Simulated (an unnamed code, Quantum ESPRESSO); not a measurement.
# NaBe (Pm-3m): what goes wrong in a phonon run

Aim: a sound run on NaBe (Pm-3m), then inputs with one fault each.

Main program and level: Quantum ESPRESSO 7.5; DFT PBE, scalar-relativistic, plane waves, GBRV ultrasoft pseudopotentials.

The structure was built from a prototype and need not be the compound's stable phase.

### 1. The starting structure

It takes space group Pm-3m (No. 221, cubic). Conventional cell: a = 3.382 Å, b = 3.382 Å, c = 3.382 Å, α = 90.00°, β = 90.00°, γ = 90.00°. Be has 8 Na at 2.93 Å nearest. Na has 8 Be at 2.93 Å nearest. Farther neighbours are not listed.

### 2. Ground state

The response is built on this ground state, so it is converged far tighter than an energy would need. Occupations are smeared.

Input file scf.in:

```
 &control
    calculation='scf',
    prefix='x',
    outdir='./tmp',
    pseudo_dir='./pseudo',
    tprnfor=.true.,
    tstress=.true.,
 /
 &system
    ibrav=0,
    nat=2,
    ntyp=2,
    ecutwfc=45.0,
    ecutrho=270.0,
    occupations='smearing',
    smearing='mv',
    degauss=0.02,
 /
 &electrons
    conv_thr=1.0d-12,
    mixing_beta=0.7,
    electron_maxstep=100,
 /
ATOMIC_SPECIES
 Be      9.0122  Be.upf
 Na     22.9898  Na.upf
CELL_PARAMETERS angstrom
     3.381661975    0.000000000    0.000000000
     0.000000000    3.381661975    0.000000000
     0.000000000    0.000000000    3.381661975
ATOMIC_POSITIONS crystal
 Be     0.500000000   0.500000000   0.500000000
 Na     0.000000000   0.000000000   0.000000000
K_POINTS automatic
 12 12 12 0 0 0
```

Launch:

```sh
> OMP_NUM_THREADS=1 mpirun -n 4 pw.x -nk 4 -in scf.in > scf.out
```

Output:

```text
[banners, grids, parts of the stress and lines that vanish by symmetry left out]
Program PWSCF v.7.5
     Message from routine setup:
     using ibrav=0 with symmetry is DISCOURAGED, use correct ibrav instead
[...]
kinetic-energy cutoff     =      45.0000  Ry
     charge density cutoff     =     270.0000  Ry
     scf convergence threshold =      1.0E-12
[...]
Exchange-correlation=  SLA  PW   PBX  PBC
                           (   1   4   3   4   0   0   0)
[...]
48 Sym. Ops., with inversion, found
[...]
number of k points=    84  Marzari-Vanderbilt smearing, width (Ry)=  0.0200
[...]
End of self-consistent calculation
[...]
the Fermi energy is     3.1350 ev
!    total energy              =    -123.45060153 Ry
[...]
convergence has been achieved in   8 iterations
[...]
atom    1 type  1   force =     0.00000000    0.00000000    0.00000000
     atom    2 type  2   force =     0.00000000    0.00000000    0.00000000
     Total force =     0.000000     Total SCF correction =     0.000000
[...]
total   stress  (Ry/bohr**3)                   (kbar)     P=        0.85
[...]
XML data file, charge density, pseudopotentials, collected wavefunctions

   JOB DONE.
```

It took 6.5 s on 4 MPI ranks of AMD EPYC 7R43, shared host; 25 s of CPU time.

Read from the output:

| Item | Value |
| --- | --- |
| volume per atom | 19.34 Å³ |
| pressure | 0.085 GPa |
| gap on the k-mesh | 0 eV |

The cell stands at 0.085 GPa, close enough for phonons.

### 3. Zone-centre response

At q = 0 one unit cell holds all displacements; symmetry groups them into irreducible representations that are solved one by one. With smeared occupations no response to a homogeneous field can be asked.

Input file ph.in:

```
phonons
 &inputph
    prefix='x',
    outdir='./tmp',
    fildyn='g.dyn',
    tr2_ph=1.0d-18,
    alpha_mix(1)=0.4,
    nmix_ph=8,
 /
0.000000000 0.000000000 0.000000000
```

Launch:

```sh
> OMP_NUM_THREADS=1 mpirun -n 4 ph.x -nk 4 -in ph.in > ph.out
```

Output:

```text
[banners, grids, parts of the stress and lines that vanish by symmetry left out]
[banner, memory and clock lines left out]
Program PHONON v.7.5

     ./tmp/x.save/

     IMPORTANT: XC functional enforced from input :
     Exchange-correlation= PBE
                           (   1   4   3   4   0   0   0)
     Any further DFT definition will be discarded
     Please, verify this is what you really want

     G-vector sticks info

     Reading collected, re-writing distributed wavefunctions in ./tmp/

     Number and degeneracy of irreps per q-point
       N         xq(1)         xq(2)         xq(3)   N irreps
       1   0.000000000   0.000000000   0.000000000       2
        3   3

     Calculation of q =    0.0000000   0.0000000   0.0000000

     phonons

     bravais-lattice index     =            0
     lattice parameter (alat)  =       6.3904  a.u.
     unit-cell volume          =     260.9680 (a.u.)^3
     number of atoms/cell      =            2
     number of atomic types    =            2
     kinetic-energy cut-off    =      45.0000  Ry
     charge density cut-off    =     270.0000  Ry
     convergence threshold     =      1.0E-18
     beta                      =       0.4000
     number of iterations used =            8
     Exchange-correlation= PBE
                           (   1   4   3   4   0   0   0)

     celldm(1)=    6.39041  celldm(2)=    0.00000  celldm(3)=    0.00000
     celldm(4)=    0.00000  celldm(5)=    0.00000  celldm(6)=    0.00000

     crystal axes: (cart. coord. in units of alat)
               a(1) = (  1.0000  0.0000  0.0000 )
               a(2) = (  0.0000  1.0000  0.0000 )
               a(3) = (  0.0000  0.0000  1.0000 )

     reciprocal axes: (cart. coord. in units 2 pi/alat)
               b(1) = (  1.0000  0.0000  0.0000 )
               b(2) = (  0.0000  1.0000  0.0000 )
               b(3) = (  0.0000  0.0000  1.0000 )

     Atoms inside the unit cell:

     Cartesian axes

     site n.  atom      mass           positions (alat units)
        1  Be      9.0122   tau(    1) = (    0.50000    0.50000    0.50000  )
        2  Na     22.9898   tau(    2) = (    0.00000    0.00000    0.00000  )

     Computing dynamical matrix for
                    q = (   0.0000000   0.0000000   0.0000000 )

     49 Sym.Ops. (with q -> -q+G )

     G cutoff =  279.2943  (  19549 G-vectors)     FFT grid: ( 36, 36, 36)
     G cutoff =  186.1962  (  10779 G-vectors)  smooth grid: ( 27, 27, 27)

     number of k points=    84  Marzari-Vanderbilt smearing, width (Ry)=  0.0200
                       cart. coord. in units 2pi/alat
        k(    1) = (   0.0000000   0.0000000   0.0000000), wk =   0.0011574
        k(    2) = (   0.0000000   0.0000000   0.0833333), wk =   0.0069444
        k(    3) = (   0.0000000   0.0000000   0.1666667), wk =   0.0069444
        [... further k-points left out ...]

     PseudoPot. # 1 for Be read from file:
     ./pseudo/Be.upf
     Pseudo is Ultrasoft, Zval =  4.0
     Using radial grid of  769 points,  6 beta functions with:
                l(1) =   0
                l(2) =   0
                l(3) =   0
                l(4) =   1
                l(5) =   1
                l(6) =   2
     Q(r) pseudized with 10 coefficients,  rinner =    1.000   1.000   1.000
                                                       1.000   1.000

     PseudoPot. # 2 for Na read from file:
     ./pseudo/Na.upf
     Pseudo is Ultrasoft, Zval =  9.0
     Using radial grid of  819 points,  5 beta functions with:
                l(1) =   0
                l(2) =   0
                l(3) =   1
                l(4) =   1
                l(5) =   2
     Q(r) pseudized with  8 coefficients,  rinner =    1.250   1.250   1.250
                                                       1.250   1.250

     Mode symmetry, O_h (m-3m)  point group:

     Atomic displacements:
     There are    2 irreducible representations

     Representation     1      3 modes -  To be done

     Representation     2      3 modes -  To be done

     Alpha used in Ewald sum =   2.7000

     Representation #   1 modes #   1   2   3

     Self-consistent Calculation
      thresh= 1.000E-02 alpha_mix =  0.400 |ddv_scf|^2 =  2.286E-06
      thresh= 1.512E-04 alpha_mix =  0.400 |ddv_scf|^2 =  4.738E-07
      thresh= 6.883E-05 alpha_mix =  0.400 |ddv_scf|^2 =  7.929E-09
      thresh= 8.905E-06 alpha_mix =  0.400 |ddv_scf|^2 =  1.537E-10
      thresh= 1.240E-06 alpha_mix =  0.400 |ddv_scf|^2 =  1.475E-11
      thresh= 3.840E-07 alpha_mix =  0.400 |ddv_scf|^2 =  1.654E-13
      thresh= 4.067E-08 alpha_mix =  0.400 |ddv_scf|^2 =  1.035E-16
      thresh= 1.017E-09 alpha_mix =  0.400 |ddv_scf|^2 =  1.363E-17
      thresh= 3.692E-10 alpha_mix =  0.400 |ddv_scf|^2 =  1.556E-20

     End of self-consistent calculation

     Convergence has been achieved

     Representation #   2 modes #   4   5   6

     Self-consistent Calculation
      thresh= 1.000E-02 alpha_mix =  0.400 |ddv_scf|^2 =  3.152E-07
      thresh= 5.614E-05 alpha_mix =  0.400 |ddv_scf|^2 =  5.127E-08
      thresh= 2.264E-05 alpha_mix =  0.400 |ddv_scf|^2 =  4.622E-09
      thresh= 6.798E-06 alpha_mix =  0.400 |ddv_scf|^2 =  3.879E-11
      thresh= 6.228E-07 alpha_mix =  0.400 |ddv_scf|^2 =  3.135E-12
      thresh= 1.771E-07 alpha_mix =  0.400 |ddv_scf|^2 =  1.234E-13
      thresh= 3.513E-08 alpha_mix =  0.400 |ddv_scf|^2 =  4.618E-16
      thresh= 2.149E-09 alpha_mix =  0.400 |ddv_scf|^2 =  1.046E-16
      thresh= 1.023E-09 alpha_mix =  0.400 |ddv_scf|^2 =  1.537E-19

     End of self-consistent calculation

     Convergence has been achieved

     Number of q in the star =    1
     List of q in the star:
          1   0.000000000   0.000000000   0.000000000

     Diagonalizing the dynamical matrix

     q = (    0.000000000   0.000000000   0.000000000 )

 **************************************************************************
     freq (    1) =       0.835145 [THz] =      27.857436 [cm-1]
     freq (    2) =       0.835145 [THz] =      27.857436 [cm-1]
     freq (    3) =       0.835145 [THz] =      27.857436 [cm-1]
     freq (    4) =       8.987545 [THz] =     299.792226 [cm-1]
     freq (    5) =       8.987545 [THz] =     299.792226 [cm-1]
     freq (    6) =       8.987545 [THz] =     299.792226 [cm-1]
 **************************************************************************

     Mode symmetry, O_h (m-3m)  point group:

     freq (   1-   3) =         27.9  [cm-1]   --> T_1u G_15  G_4- I
     freq (   4-   6) =        299.8  [cm-1]   --> T_1u G_15  G_4- I
```

It took 53 s on 4 MPI ranks.

This step gave:

```
largest acoustic frequency at the zone centre before the sum rule : 27.86 cm⁻¹
highest optical zone-centre mode (no LO-TO term)                  : 299.8 cm⁻¹
lowest optical zone-centre mode                                   : 299.8 cm⁻¹
```

The acoustic modes at Γ come out as far as 27.9 cm⁻¹ from zero, where they should vanish, a sizeable error of basis and grid.

### 4. Self-consistent run for the response: a misspelt card

A fault is put into the input on purpose.

Changes to scf.in since step 2:

```diff
@@ -19,5 +19,5 @@
  &electrons
-    conv_thr=1.0d-12,
+    conv_thr=1.0d-10,
     mixing_beta=0.7,
-    electron_maxstep=100,
+    electron_maxstep=60,
  /
@@ -30,3 +30,3 @@
      0.000000000    0.000000000    3.381661975
-ATOMIC_POSITIONS crystal
+ATOMIC_POSITION crystal
  Be     0.500000000   0.500000000   0.500000000
```

Launch:

```sh
> OMP_NUM_THREADS=1 mpirun -n 4 pw.x -nk 4 -in scf.in > scf.out
```

Output:

```text
[banner, memory and clock lines left out]
Program PWSCF v.7.5

Warning: card ATOMIC_POSITION CRYSTAL ignored
Warning: card  BE     0.500000000   0.500000000   0.500000000 ignored
Warning: card  NA     0.000000000   0.000000000   0.000000000 ignored

 %%%%%%%%%%%%%%%%%%%%%%%%%%%%%%%%%%%%%%%%%%%%%%%%%%%%%%%%%%%%%%%%%%%%%%%%%%%%%%
     Error in routine pos_iosys (1):
     atomic position info missing
 %%%%%%%%%%%%%%%%%%%%%%%%%%%%%%%%%%%%%%%%%%%%%%%%%%%%%%%%%%%%%%%%%%%%%%%%%%%%%%

     stopping ...
[abort message of the MPI launcher left out]
[abort message of the MPI launcher left out]
```

It took 0.93 s on 4 MPI ranks.

The program refused the input: “Error in routine pos_iosys (1): atomic position info missing”.

The fault: a misspelt card.

Card names are matched letter by letter.

### 5. Self-consistent run for the response: a smearing far too narrow for the mesh

Changes to scf.in since step 4:

```diff
@@ -16,3 +16,3 @@
     smearing='mv',
-    degauss=0.02,
+    degauss=5.0d-04,
  /
@@ -30,3 +30,3 @@
      0.000000000    0.000000000    3.381661975
-ATOMIC_POSITION crystal
+ATOMIC_POSITIONS crystal
  Be     0.500000000   0.500000000   0.500000000
```

Output:

```text
[banners, grids, parts of the stress and lines that vanish by symmetry left out]
[banner, memory and clock lines left out]
Program PWSCF v.7.5

[...]
kinetic-energy cutoff     =      45.0000  Ry
     charge density cutoff     =     270.0000  Ry
     scf convergence threshold =      1.0E-10
[...]
Exchange-correlation=  SLA  PW   PBX  PBC
                           (   1   4   3   4   0   0   0)
[...]
48 Sym. Ops., with inversion, found
[...]
number of k points=    84  Marzari-Vanderbilt smearing, width (Ry)=  0.0005
[...]
End of self-consistent calculation
[...]
the Fermi energy is     3.0900 ev
!    total energy              =    -123.45074457 Ry
[...]
convergence has been achieved in   7 iterations
[...]
atom    1 type  1   force =     0.00000000    0.00000000    0.00000000
     atom    2 type  2   force =     0.00000000    0.00000000    0.00000000
     Total force =     0.000000     Total SCF correction =     0.000000
[...]
total   stress  (Ry/bohr**3)                   (kbar)     P=        0.78
[...]
XML data file, charge density, pseudopotentials, collected wavefunctions
```

Run time: 5.4 s. Hardware: 4 MPI ranks.

The run ended normally, but on settings that are not sound.

The fault: a smearing far too narrow for the mesh; the pressure is 0.078 GPa against 0.085 GPa in the sound run.

With so few points the Fermi surface is sampled by chance; width and mesh have to be chosen together.

### 6. Zone-centre response: a smearing far too narrow for the mesh

The response is run on the faulty ground state of the step before.

It starts from a fresh copy of the ground state of step 5.

Input file ph.in:

```
phonons
 &inputph
    prefix='x',
    outdir='./tmp',
    fildyn='b.dyn',
    tr2_ph=1.0d-18,
    alpha_mix(1)=0.4,
    nmix_ph=8,
    niter_ph=50,
 /
0.000000000 0.000000000 0.000000000
```

Launch:

```sh
> OMP_NUM_THREADS=1 mpirun -n 4 ph.x -nk 4 -in ph.in > ph.out
```

Output:

```text
[banners, grids, parts of the stress and lines that vanish by symmetry left out]
[banner, memory and clock lines left out]
Program PHONON v.7.5

     ./tmp/x.save/

     IMPORTANT: XC functional enforced from input :
     Exchange-correlation= PBE
                           (   1   4   3   4   0   0   0)
     Any further DFT definition will be discarded
     Please, verify this is what you really want

     G-vector sticks info

     Reading collected, re-writing distributed wavefunctions in ./tmp/

     Number and degeneracy of irreps per q-point
       N         xq(1)         xq(2)         xq(3)   N irreps
       1   0.000000000   0.000000000   0.000000000       2
        3   3

     Calculation of q =    0.0000000   0.0000000   0.0000000

     phonons

     bravais-lattice index     =            0
     lattice parameter (alat)  =       6.3904  a.u.
     unit-cell volume          =     260.9680 (a.u.)^3
     number of atoms/cell      =            2
     number of atomic types    =            2
     kinetic-energy cut-off    =      45.0000  Ry
     charge density cut-off    =     270.0000  Ry
     convergence threshold     =      1.0E-18
     beta                      =       0.4000
     number of iterations used =            8
     Exchange-correlation= PBE
                           (   1   4   3   4   0   0   0)

     celldm(1)=    6.39041  celldm(2)=    0.00000  celldm(3)=    0.00000
     celldm(4)=    0.00000  celldm(5)=    0.00000  celldm(6)=    0.00000

     crystal axes: (cart. coord. in units of alat)
               a(1) = (  1.0000  0.0000  0.0000 )
               a(2) = (  0.0000  1.0000  0.0000 )
               a(3) = (  0.0000  0.0000  1.0000 )

     reciprocal axes: (cart. coord. in units 2 pi/alat)
               b(1) = (  1.0000  0.0000  0.0000 )
               b(2) = (  0.0000  1.0000  0.0000 )
               b(3) = (  0.0000  0.0000  1.0000 )

     Atoms inside the unit cell:

     Cartesian axes

     site n.  atom      mass           positions (alat units)
        1  Be      9.0122   tau(    1) = (    0.50000    0.50000    0.50000  )
        2  Na     22.9898   tau(    2) = (    0.00000    0.00000    0.00000  )

     Computing dynamical matrix for
                    q = (   0.0000000   0.0000000   0.0000000 )

     49 Sym.Ops. (with q -> -q+G )

     G cutoff =  279.2943  (  19549 G-vectors)     FFT grid: ( 36, 36, 36)
     G cutoff =  186.1962  (  10779 G-vectors)  smooth grid: ( 27, 27, 27)

     number of k points=    84  Marzari-Vanderbilt smearing, width (Ry)=  0.0005
                       cart. coord. in units 2pi/alat
        k(    1) = (   0.0000000   0.0000000   0.0000000), wk =   0.0011574
        k(    2) = (   0.0000000   0.0000000   0.0833333), wk =   0.0069444
        k(    3) = (   0.0000000   0.0000000   0.1666667), wk =   0.0069444
        [... further k-points left out ...]

     PseudoPot. # 1 for Be read from file:
     ./pseudo/Be.upf
     Pseudo is Ultrasoft, Zval =  4.0
     Using radial grid of  769 points,  6 beta functions with:
                l(1) =   0
                l(2) =   0
                l(3) =   0
                l(4) =   1
                l(5) =   1
                l(6) =   2
     Q(r) pseudized with 10 coefficients,  rinner =    1.000   1.000   1.000
                                                       1.000   1.000

     PseudoPot. # 2 for Na read from file:
     ./pseudo/Na.upf
     Pseudo is Ultrasoft, Zval =  9.0
     Using radial grid of  819 points,  5 beta functions with:
                l(1) =   0
                l(2) =   0
                l(3) =   1
                l(4) =   1
                l(5) =   2
     Q(r) pseudized with  8 coefficients,  rinner =    1.250   1.250   1.250
                                                       1.250   1.250

     Mode symmetry, O_h (m-3m)  point group:

     Atomic displacements:
     There are    2 irreducible representations

     Representation     1      3 modes -  To be done

     Representation     2      3 modes -  To be done

     Alpha used in Ewald sum =   2.7000

     Representation #   1 modes #   1   2   3

     Self-consistent Calculation
      thresh= 1.000E-02 alpha_mix =  0.400 |ddv_scf|^2 =  2.284E-06
      thresh= 1.511E-04 alpha_mix =  0.400 |ddv_scf|^2 =  4.740E-07
      thresh= 6.885E-05 alpha_mix =  0.400 |ddv_scf|^2 =  7.853E-09
      thresh= 8.862E-06 alpha_mix =  0.400 |ddv_scf|^2 =  1.529E-10
      thresh= 1.237E-06 alpha_mix =  0.400 |ddv_scf|^2 =  1.475E-11
      thresh= 3.841E-07 alpha_mix =  0.400 |ddv_scf|^2 =  1.638E-13
      thresh= 4.047E-08 alpha_mix =  0.400 |ddv_scf|^2 =  1.050E-16
      thresh= 1.025E-09 alpha_mix =  0.400 |ddv_scf|^2 =  1.350E-17
      thresh= 3.675E-10 alpha_mix =  0.400 |ddv_scf|^2 =  1.532E-20

     End of self-consistent calculation

     Convergence has been achieved

     Representation #   2 modes #   4   5   6

     Self-consistent Calculation
      thresh= 1.000E-02 alpha_mix =  0.400 |ddv_scf|^2 =  3.144E-07
      thresh= 5.608E-05 alpha_mix =  0.400 |ddv_scf|^2 =  5.118E-08
      thresh= 2.262E-05 alpha_mix =  0.400 |ddv_scf|^2 =  4.577E-09
      thresh= 6.766E-06 alpha_mix =  0.400 |ddv_scf|^2 =  3.903E-11
      thresh= 6.247E-07 alpha_mix =  0.400 |ddv_scf|^2 =  3.544E-12
      thresh= 1.883E-07 alpha_mix =  0.400 |ddv_scf|^2 =  1.224E-13
      thresh= 3.498E-08 alpha_mix =  0.400 |ddv_scf|^2 =  4.638E-16
      thresh= 2.154E-09 alpha_mix =  0.400 |ddv_scf|^2 =  1.109E-16
      thresh= 1.053E-09 alpha_mix =  0.400 |ddv_scf|^2 =  1.525E-19

     End of self-consistent calculation

     Convergence has been achieved

     Number of q in the star =    1
     List of q in the star:
          1   0.000000000   0.000000000   0.000000000

     Diagonalizing the dynamical matrix

     q = (    0.000000000   0.000000000   0.000000000 )

 **************************************************************************
     freq (    1) =       0.793321 [THz] =      26.462330 [cm-1]
     freq (    2) =       0.793321 [THz] =      26.462330 [cm-1]
     freq (    3) =       0.793321 [THz] =      26.462330 [cm-1]
     freq (    4) =       8.991585 [THz] =     299.926985 [cm-1]
     freq (    5) =       8.991585 [THz] =     299.926985 [cm-1]
     freq (    6) =       8.991585 [THz] =     299.926985 [cm-1]
 **************************************************************************

     Mode symmetry, O_h (m-3m)  point group:

     freq (   1-   3) =         26.5  [cm-1]   --> T_1u G_15  G_4- I
     freq (   4-   6) =        299.9  [cm-1]   --> T_1u G_15  G_4- I
```

It took 51 s on 4 MPI ranks.

The program raised no error, yet the settings are not those of a careful run.

The fault: a smearing far too narrow for the mesh; here no optical mode moves by more than 0.2 cm⁻¹.

### 7. Summary of results

```yaml
a_misspelt_card_pw_x: refused: Error in routine pos_iosys (1): atomic position info missing
a_smearing_far_too_narrow_for_the_mesh_pw_x: ran to the end; the pressure is 0.078 GPa against 0.085 GPa in the sound run
a_smearing_far_too_narrow_for_the_mesh_ph_x: ran to the end; here no optical mode moves by more than 0.2 cm⁻¹
```

An error message ends the chain for a misspelt card. For this crystal a smearing far too narrow for the mesh did no harm to the frequencies.

[Host names and launcher messages were left out of these logs when they were recorded.]

[Logs are printed without paths, hosts, clocks, repeated set-up lines and the standing remarks that a program may print on its own settings, such as how far it seeks lower states.]

[Hosts, paths, dates, database ids (printed as entryN), source tags and the programs' standing remarks are cut or masked in the printed files.]
